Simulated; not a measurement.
# Gate voltage at the highest density: 1T-ZrS2 monolayer

A layer charged from two gates alike needs a voltage that grows with the carrier density; the slope is e over the total capacitance.

How it was computed: unnamed code, plane waves with PAW datasets (the program's set soft_2), PBE-D3(BJ); isolated slab, charged sheets 4 Å from the outer atoms behind model barriers, atoms held, Fermi-Dirac smearing of 0.02585 eV. The voltage is that of the gates (their mean) against the layer's Fermi level, from the uncharged case, which has a gap of 1.11 eV.

```
  run  added electrons (10¹³ per cm²)  gate voltage (V)
run 1                            1.00              0.83
run 2                            2.00              1.13
run 3                            4.00              1.72
run 4                            7.00              2.58
run 5                           11.00                 ?
```

**Question.** What value belongs in the row marked “?”, and how far can the other rows tell?

A least-squares line through the 4 rows shown has slope 0.2914 and intercept 0.5451; no row lies more than 0.01 V off it. The capacitance is 1.602/0.2914 = 5.50 µF/cm², against 4.43 µF/cm² for plates 4 Å apart in vacuum on both sides; it is the larger, as where the added charge has its centre outside the outer atoms (not examined here). The intercept is mostly the shift of the Fermi level from inside the gap to the band edge. At 11.00 it gives 0.2914 × 11.00 + 0.5451 = 3.75 V, beyond the rows fitted. Rounding and scatter of the rows alone allow about ±0.023 V there.

The run itself gives 3.72 V: a miss of −0.03 V, or 0.8 % of the value. The capacitance rises a little towards the highest density.

**Limits.** The gates are model sheets, not atoms, and low densities sample few k-points.

Measured cost of this study's runs, whether or not they are used above (PBE-D3(BJ), ZrS2, 3 atoms, cutoff 420 eV), all on 4 threads of Intel Xeon Platinum 8488C (Sapphire Rapids), shared host:

| run | charge | k-mesh | wall time |
| --- | --- | --- | --- |
| cell relaxation | 0 | 12×12×1 | 12 s |
| SCF, bands and DOS | 0 | 48×48×1 | 37 s |
| SCF | -0.011526 | 48×48×1 | 42 s |
| SCF | -0.023052 | 48×48×1 | 44 s |
| SCF | -0.046104 | 48×48×1 | 43 s |
| SCF | -0.080682 | 48×48×1 | 42 s |
| SCF | -0.126786 | 48×48×1 | 43 s |
| SCF, bands and DOS | +0.023052 | 48×48×1 | 53 s |
| SCF, bands and DOS | +0.069156 | 48×48×1 | 46 s |
| relaxation of atoms | +0.069156 | 18×18×1 | 17 s |
| relaxation of atoms | +0.023052 | 18×18×1 | 18 s |

[Logs are printed without paths, hosts, clocks, repeated set-up lines and the standing remarks that a program may print on its own settings, such as how far it seeks lower states.]
